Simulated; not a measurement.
Entries from a set of simulations; values are calculated unless marked as measured.

```xyz
2
Lattice="2.615 0.000 0.000 -1.307 2.264 0.000 0.000 0.000 28.188" Properties=species:S:1:pos:R:3 subject="Phonons of Pd-Rh stack of (111) layers" method="DFT PBEsol, scalar-relativistic, plane waves, PAW; PAW set soft_1" program="unnamed code" settings_of_one_run="cutoff 420 eV, 9×9×1 k-mesh, Methfessel-Paxton occupations, smearing width 0.2 eV, 3×3×1 q-mesh, PAW set soft 1" cost="6 runs, 4.3 min in all on 4 threads of Arm Neoverse V2, shared host (the runs of this entry)" notes="Values taken over the cell’s volume include its vacuum. The program’s warnings: eigensolver not converged and vibrations at or below zero. The structure is a hand-built model. The structure was built by hand as an ordered model, and its stability against other phases was not tested." phonon_run_of_the_rows_without_a_label_of_their_own="PBEsol, q 3×3×1, k 9×9×1" softest_mode_on_the_q_mesh="49.2 cm⁻¹ at q = (0, 0.333, 0)" highest_frequency_solved_or_plainly_interpolated="268 cm⁻¹"
Pd    0.000    0.000    5.466
Rh    0.000    1.510    7.728
```

[Logs are printed without paths, hosts, clocks, repeated set-up lines and the standing remarks that a program may print on its own settings, such as how far it seeks lower states.]

[Hosts, paths, dates, database ids (printed as entryN), source tags and the programs' standing remarks are cut or masked in the printed files.]
